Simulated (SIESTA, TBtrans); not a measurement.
# 5 atomic layers of ZnSe(001), Se-terminated, between Fe(100) leads (relaxed at zero bias, lead layers held): electron transport, part 2 of 4

A study of how the conductance of 5 atomic layers of ZnSe(001), Se-terminated, between Fe(100) leads (relaxed at zero bias, lead layers held) changes with the level of theory. The current runs along the third cell vector; the first and last atoms are layers of the leads.

SIESTA 5.4.2 and TBtrans 5.4.2; PBE, numerical atomic orbitals (DZP), PseudoDojo norm-conserving files converted to PSML; other levels are named step by step (the session's first sound run).

So far. Step 2 (Relaxation with the leads held): The path lists 5 of the run's 6 geometries; the energy of the last one is missing from the table. From the first geometry to the last the energy changes by -0.0882 eV. Step 3 (Bulk run of the lead): SIESTA lists orbital radii in bohr. The longest on the lead's atoms, 6.58 bohr, is 3.48 Å, so two such orbitals overlap up to 6.96 Å; the nearest atoms of layers two apart are 10.11 Å apart.

## (4) Self-consistent junction, 0 V, case PBE, DZP, periodic

This step: PBE, numerical atomic orbitals (DZP), PseudoDojo norm-conserving files converted to PSML; periodic run of the junction (SIESTA 5.4.2).

System of this step: 5 atomic layers of ZnSe(001), Se-terminated, between Fe(100) leads as built, then relaxed. The cell holds 39 atoms: 34 Fe, 3 Se and 2 Zn. Cell: a = 4.002 Å, b = 4.002 Å, c = 31.772 Å, α = 90.0°, β = 90.0°, γ = 90.0°. Regions: left electrode layer, 12 atoms (12 Fe); scattering region, 15 atoms (10 Fe, 3 Se and 2 Zn); right electrode layer, 12 atoms (12 Fe). The structure's axis is c.

The junction runs as a periodic cell, and its Hamiltonian is saved for the transmission.

File DEV.fdf:

```
SystemLabel DEV
NumberOfAtoms 39
NumberOfSpecies 3
%block ChemicalSpeciesLabel
  1 26 Fe
  2 34 Se
  3 30 Zn
%endblock ChemicalSpeciesLabel
LatticeConstant 1.0 Ang
%block LatticeVectors
  4.002224 0.000000 0.000000
  0.000000 4.002224 0.000000
  0.000000 0.000000 31.771970
%endblock LatticeVectors
AtomicCoordinatesFormat Ang
%block AtomicCoordinatesAndAtomicSpecies
  0.000000 0.000000 0.707500 1
  2.001112 2.001112 0.707500 1
  2.001112 0.000000 2.122500 1
  0.000000 2.001112 2.122500 1
  0.000000 0.000000 3.537500 1
  2.001112 2.001112 3.537500 1
  2.001112 0.000000 4.952500 1
  0.000000 2.001112 4.952500 1
  0.000000 0.000000 6.367500 1
  2.001112 2.001112 6.367500 1
  2.001112 0.000000 7.782500 1
  0.000000 2.001112 7.782500 1
  -0.000000 0.000000 9.162282 1
  2.001112 2.001112 9.175485 1
  2.001112 -0.000000 10.558495 1
  -0.000000 2.001112 10.628117 1
  0.000000 -0.000000 12.289697 2
  2.001112 0.000000 13.779723 3
  2.001112 2.001112 15.178267 2
  0.000000 2.001112 16.577210 3
  -0.000000 -0.000000 18.072088 2
  2.001112 -0.000000 19.732031 1
  0.000000 2.001112 19.801972 1
  -0.000000 -0.000000 21.202462 1
  2.001112 2.001112 21.189608 1
  2.001112 -0.000000 22.592892 1
  -0.000000 2.001112 22.592662 1
  0.000000 0.000000 23.989470 1
  2.001112 2.001112 23.989470 1
  2.001112 0.000000 25.404470 1
  0.000000 2.001112 25.404470 1
  0.000000 0.000000 26.819470 1
  2.001112 2.001112 26.819470 1
  2.001112 0.000000 28.234470 1
  0.000000 2.001112 28.234470 1
  0.000000 0.000000 29.649470 1
  2.001112 2.001112 29.649470 1
  2.001112 0.000000 31.064470 1
  0.000000 2.001112 31.064470 1
%endblock AtomicCoordinatesAndAtomicSpecies
%block DM.InitSpin
  1 2.50
  2 2.50
  3 2.50
  4 2.50
  5 2.50
  6 2.50
  7 2.50
  8 2.50
  9 2.50
  10 2.50
  11 2.50
  12 2.50
  13 2.50
  14 2.50
  15 2.50
  16 2.50
  22 2.50
  23 2.50
  24 2.50
  25 2.50
  26 2.50
  27 2.50
  28 2.50
  29 2.50
  30 2.50
  31 2.50
  32 2.50
  33 2.50
  34 2.50
  35 2.50
  36 2.50
  37 2.50
  38 2.50
  39 2.50
%endblock DM.InitSpin
XC.Functional GGA
XC.Authors PBE
PAO.BasisSize DZP
PAO.EnergyShift 0.01 Ry
PAO.SplitNorm 0.15
Mesh.Cutoff 300 Ry
ElectronicTemperature 300 K
Spin polarized
MaxSCFIterations 200
SCF.MustConverge true
SCF.DM.Tolerance 0.0001
SCF.H.Tolerance 0.001 eV
SCF.Mixer.Method Pulay
SCF.Mixer.Weight 0.05
SCF.Mixer.History 10
WriteMullikenPop 1
%block kgrid.MonkhorstPack
  6 0 0 0.0
  0 6 0 0.0
  0 0 2 0.0
%endblock kgrid.MonkhorstPack
%block TS.Elecs
  Left
  Right
%endblock TS.Elecs
%block TS.Elec.Left
  HS ELEC.TSHS
  DM-init bulk
  chemical-potential Left
  semi-inf-direction -A3
  electrode-position 1
  bulk true
  Eta 0.0001 eV
  Out-of-core true
  tbt.Out-of-core false
%endblock TS.Elec.Left
%block TS.Elec.Right
  HS ELEC.TSHS
  DM-init bulk
  chemical-potential Right
  semi-inf-direction +A3
  electrode-position end -1
  bulk true
  Eta 0.0001 eV
  Out-of-core true
  tbt.Out-of-core false
%endblock TS.Elec.Right
%block TS.ChemPots
  Left
  Right
%endblock TS.ChemPots
%block TS.ChemPot.Left
  mu V/2
  contour.eq
    begin
      C-Left
      T-Left
    end
%endblock TS.ChemPot.Left
%block TS.Contour.C-Left
  part circle
  from -150.0 eV + V/2 to -10 kT + V/2
  points 40
  method g-legendre
%endblock TS.Contour.C-Left
%block TS.Contour.T-Left
  part tail
  from prev to inf
  points 10
  method g-fermi
%endblock TS.Contour.T-Left
%block TS.ChemPot.Right
  mu -V/2
  contour.eq
    begin
      C-Right
      T-Right
    end
%endblock TS.ChemPot.Right
%block TS.Contour.C-Right
  part circle
  from -150.0 eV - V/2 to -10 kT - V/2
  points 40
  method g-legendre
%endblock TS.Contour.C-Right
%block TS.Contour.T-Right
  part tail
  from prev to inf
  points 10
  method g-fermi
%endblock TS.Contour.T-Right
TS.Elecs.Neglect.Principal true
TS.Contours.Eq.Pole 2.5 eV
%block TS.Contours.nEq
  neq
%endblock TS.Contours.nEq
%block TS.Contour.nEq.neq
  part line
  from -|V|/2 - 5 kT to |V|/2 + 5 kT
  delta 0.02 eV
  method mid-rule
%endblock TS.Contour.nEq.neq
Diag.ParallelOverK true
SaveElectrostaticPotential true
DM.UseSaveDM true
SolutionMethod diagon
TS.HS.Save true
```

On the command line:

```
$ OMP_NUM_THREADS=1 mpirun -n 4 siesta DEV.fdf > periodic.scf0.out
```

The log of the run:

```text
[set-up: chosen lines alone; mixer, timer, moment and ruler lines and repeats of a warning are left out throughout]
                           *  WELCOME TO SIESTA  *
reinit: Reading from file DEV.fdf
reinit: System Label: DEV
Semicore shell(s) with  8 electrons included in the valence for Fe
Semicore shell(s) with 10 electrons included in the valence for Se
Semicore shell(s) with  8 electrons included in the valence for Zn
# WARNING: This information might be incomplete!
siesta: System type = bulk
initatomlists: Number of atoms, orbitals, and projectors:     39   738   702
redata: Spin configuration                          = collinear
redata: Mesh Cutoff                                 =   300.0000 Ry
redata: Max. number of SCF Iter                     =      200
Total number of electrons:   632.000000
siesta: k-grid: Number of k-points = 46
Attempting to read DM from file... Failed...
InitMesh: MESH = 48 x 48 x 360 = 829440
InitMesh: Mesh cutoff (required, used) =   300.000   354.829 Ry
[...]
iscf     Eharris(eV)        E_KS(eV)     FreeEng(eV)     dDmax    Ef(eV) dHmax(eV)
   scf:    1  -117059.088058  -130520.348575  -130520.432577  0.908141 -1.535379646.263368
   scf:    2   806777.689459   155806.404189   155806.349327 30.455659  4.918914**********
   scf:    3   -67741.311573  -123319.500182  -123319.615892 29.862681 -0.214173412.675690
   scf:    4  -127609.117674  -134999.304390  -134999.418328  0.952531 -1.272344331.504943
   scf:    5  -137166.514107  -136718.933735  -136719.021753  0.664756 -1.813410123.947006
   scf:    6  -135784.007401  -136562.768620  -136562.849378  0.233393 -1.900719160.185834
   scf:    7  -137202.521347  -137099.176076  -137099.266792  0.576750 -2.177327 41.918466
   scf:    8  -137041.269647  -137103.809992  -137103.892739  0.549894 -2.702666 45.217396
   scf:    9  -137156.040316  -137153.703582  -137153.800315  0.179897 -2.929720 24.952327
   scf:   10  -136856.416525  -137094.241120  -137094.328198  0.234565 -3.558264 55.740348
   scf:   11  -137161.848741  -137186.111195  -137186.218264  0.177814 -4.037561  8.098432
   scf:   12  -137183.879723  -137187.604351  -137187.710281  0.060782 -4.115782 16.143195
   scf:   13  -137189.901546  -137188.981739  -137189.087914  0.027981 -4.073112 14.061081
   scf:   14  -137192.024392  -137192.432699  -137192.543413  0.060068 -3.917918  3.071593
   scf:   15  -137192.695582  -137192.675383  -137192.786318  0.015708 -3.932467  0.941320
   scf:   16  -137192.710914  -137192.708882  -137192.818529  0.006593 -3.940450  0.912527
   scf:   17  -137192.745062  -137192.727938  -137192.837104  0.001472 -3.941965  0.789548
   scf:   18  -137192.879322  -137192.805773  -137192.912678  0.006712 -3.939887  0.457696
   scf:   19  -137192.955073  -137192.881589  -137192.985495  0.007281 -3.936653  0.343243
   scf:   20  -137192.920374  -137192.902151  -137193.004871  0.003445 -3.938988  0.442157
   scf:   21  -137192.914591  -137192.908747  -137193.011050  0.001507 -3.938056  0.455578
   scf:   22  -137192.927346  -137192.918272  -137193.020241  0.001541 -3.938860  0.435727
   scf:   23  -137192.912177  -137192.916343  -137193.018100  0.000860 -3.935983  0.584229
   scf:   24  -137192.999366  -137192.958334  -137193.057921  0.007178 -3.935010  0.179863
[... further lines left out ...]
   scf:   36  -137192.988668  -137192.988593  -137193.083700  0.000368 -3.941812  0.028780
   scf:   37  -137192.989188  -137192.988887  -137193.083833  0.001019 -3.941306  0.025831
   scf:   38  -137192.988909  -137192.988898  -137193.083854  0.000285 -3.941307  0.022860
   scf:   39  -137192.989028  -137192.988963  -137193.083882  0.000259 -3.941212  0.020819
   scf:   40  -137192.989588  -137192.989272  -137193.084002  0.001097 -3.940887  0.012507
   scf:   41  -137192.989416  -137192.989344  -137193.084026  0.000279 -3.940832  0.014485
   scf:   42  -137192.989726  -137192.989532  -137193.084090  0.000809 -3.940724  0.008561
   scf:   43  -137192.989848  -137192.989688  -137193.084135  0.000741 -3.940731  0.008483
   scf:   44  -137192.989925  -137192.989805  -137193.084164  0.000581 -3.940713  0.008114
   scf:   45  -137192.989974  -137192.989889  -137193.084180  0.000397 -3.940610  0.004850
   scf:   46  -137192.990040  -137192.989964  -137193.084192  0.000336 -3.940559  0.003048
   scf:   47  -137192.989978  -137192.989971  -137193.084192  0.000034 -3.940587  0.003095
   scf:   48  -137192.990026  -137192.989999  -137193.084195  0.000139 -3.940565  0.002305
   scf:   49  -137192.990039  -137192.990019  -137193.084198  0.000097 -3.940593  0.002921
   scf:   50  -137192.990088  -137192.990053  -137193.084201  0.000170 -3.940623  0.002209
   scf:   51  -137192.990112  -137192.990083  -137193.084205  0.000160 -3.940697  0.001908
   scf:   52  -137192.990097  -137192.990090  -137193.084208  0.000065 -3.940732  0.002113
   scf:   53  -137192.990164  -137192.990127  -137193.084210  0.000193 -3.940724  0.001319
   scf:   54  -137192.990198  -137192.990162  -137193.084214  0.000218 -3.940707  0.001307
   scf:   55  -137192.990208  -137192.990185  -137193.084215  0.000139 -3.940692  0.001549
   scf:   56  -137192.990239  -137192.990212  -137193.084216  0.000164 -3.940681  0.002161
   scf:   57  -137192.990207  -137192.990209  -137193.084217  0.000015 -3.940691  0.001458
   scf:   58  -137192.990240  -137192.990224  -137193.084218  0.000107 -3.940722  0.001173
   scf:   59  -137192.990216  -137192.990220  -137193.084218  0.000031 -3.940749  0.000452
SCF Convergence by DM+H criterion
max |DM_out - DM_in|         :     0.0000312567
max |H_out - H_in|      (eV) :     0.0004520807
SCF cycle converged after 59 iterations
[...]
siesta: E_KS(eV) =          -137192.9902
[...]
Max    0.382981    constrained
[...]
[... cut ...]
[...]
siesta: Final energy (eV):
siesta:  Band Struct. =  -23032.810422
siesta:       Kinetic =   64814.304293
siesta:       Hartree =   98557.613816
siesta:         Edftu =       0.000000
siesta:       Eso     =       0.000000
siesta:    Ext. field =       0.000000
siesta:         Exch. =  -18610.674472
siesta:         Corr. =   -1057.425020
siesta:     Bulk bias =       0.000000
siesta:   Exch.-corr. =  -19668.099492
siesta:  Ion-electron = -265658.488450
siesta:       Ion-ion =  -15238.320386
siesta:       Ekinion =       0.000000
siesta: D3 dispersion =       0.000000
siesta:         Total = -137192.990220
siesta:         Fermi =      -3.940749
[...]
WARNING: BASIS_ENTHALPY and BASIS_HARRIS_ENTHALPY files are deprecated. They will be removed in future releases.
[...]
Job completed
Job completed
```

Elapsed: 44 min, on 4 MPI ranks of Arm Neoverse V1, shared host; peak memory 1.7 GiB.

This step gave:

| Item | Value |
| --- | --- |
| free energy | -137193.0842 eV |
| Fermi energy | -3.941 eV |
| orbitals | 738 |

Mulliken moment by element, in μB:

| element | atoms | mean | spread (r.m.s.) | least | largest |
| --- | --- | --- | --- | --- | --- |
| Fe | 34 | 2.33 | 0.21 | 2.19 | 2.92 |
| Se | 3 | 0.04 | 0.01 | 0.02 | 0.05 |
| Zn | 2 | 0.04 | 0.00 | 0.04 | 0.04 |

The atoms farthest from the mean of their element:

```csv
atom,"x, y, z (Å)",Mulliken moment (μB)
Fe22,"2.00, 0.00, 19.73",2.92
Fe16,"0.00, 2.00, 10.63",2.92
Fe23,"0.00, 2.00, 19.80",2.86
Fe15,"2.00, 0.00, 10.56",2.86
Fe38,"2.00, 0.00, 31.06",2.19
Fe39,"0.00, 2.00, 31.06",2.19
Fe25,"2.00, 2.00, 21.19",2.46
Fe3,"2.00, 0.00, 2.12",2.21
```

This run is periodic; the leads' self-energies come in only at the next step.

[end of part 2 of 4]

[Logs are printed without paths, hosts, clocks, repeated set-up lines and the standing remarks that a program may print on its own settings, such as how far it seeks lower states.]

[Hosts, paths, dates, database ids (printed as entryN), source tags and the programs' standing remarks are cut or masked in the printed files.]

[The hand estimate by Mott's formula is printed only where it lies within 25 % of the full integral.]
